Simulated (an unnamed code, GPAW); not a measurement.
# Polarising 1T-MnI2 monolayer with a field along the normal

The dipole of the cell at several fields, atoms fixed. What does the strongest field give, and what length does the slope stand for?

**Method.** GPAW 26.7.0, plane waves (400 eV), PAW setups, PBE, 9×9 mesh, a dipole layer in the vacuum; geometry relaxed without an applied field with the unnamed code. The cell's area is 14.96 Å², and e/ε0 = 180.95 V Å.

Results, with one row withheld:

```tsv
field (V/Å)	dipole (e Å)
−0.2	−0.0883
−0.1	−0.0441
−0.05	−0.0221
0.05	0.0221
0.1	0.0441
0.2	0.0883
0.3	?
```

**Question.** What is the dipole at 0.3 V/Å?

A: A line through the 6 points has the slope α = 0.441 e Å per V/Å and the intercept p₀ = −0.0000 e Å (r.m.s. residual 3.1e−05). At 0.3 V/Å it gives p = −0.0000 + 0.441 × 0.3 = 0.1324 e Å; the run gives 0.1324 e Å, so the response stays linear to 0.0 % of the induced part. Dividing by ε0 and the area: α/(ε0 A) = 0.441 × 180.95 / 14.96 = 5.34 Å, against 3.31 Å between the outer nuclei.

**Limits.** This is the electronic response alone; ions that move would add to it in polar layers. Spin-polarised runs started from parallel moments; another order may lie lower. Spin-orbit coupling is left out, which matters for the heavier atoms here.

Measured cost of this study's runs, whether or not they are used above (PBE, spin-polarised, MnI2, 3 atoms), on shared hosts:

| program | run | k-mesh | cutoff | hardware | runs | wall time |
| --- | --- | --- | --- | --- | --- | --- |
| unnamed code | cell relaxation | 9×9×1 | 420 eV | 4 threads of Intel Xeon Platinum 8488C (Sapphire Rapids) | 1 | 38 s |

[Logs are printed without paths, hosts, clocks, repeated set-up lines and the standing remarks that a program may print on its own settings, such as how far it seeks lower states.]
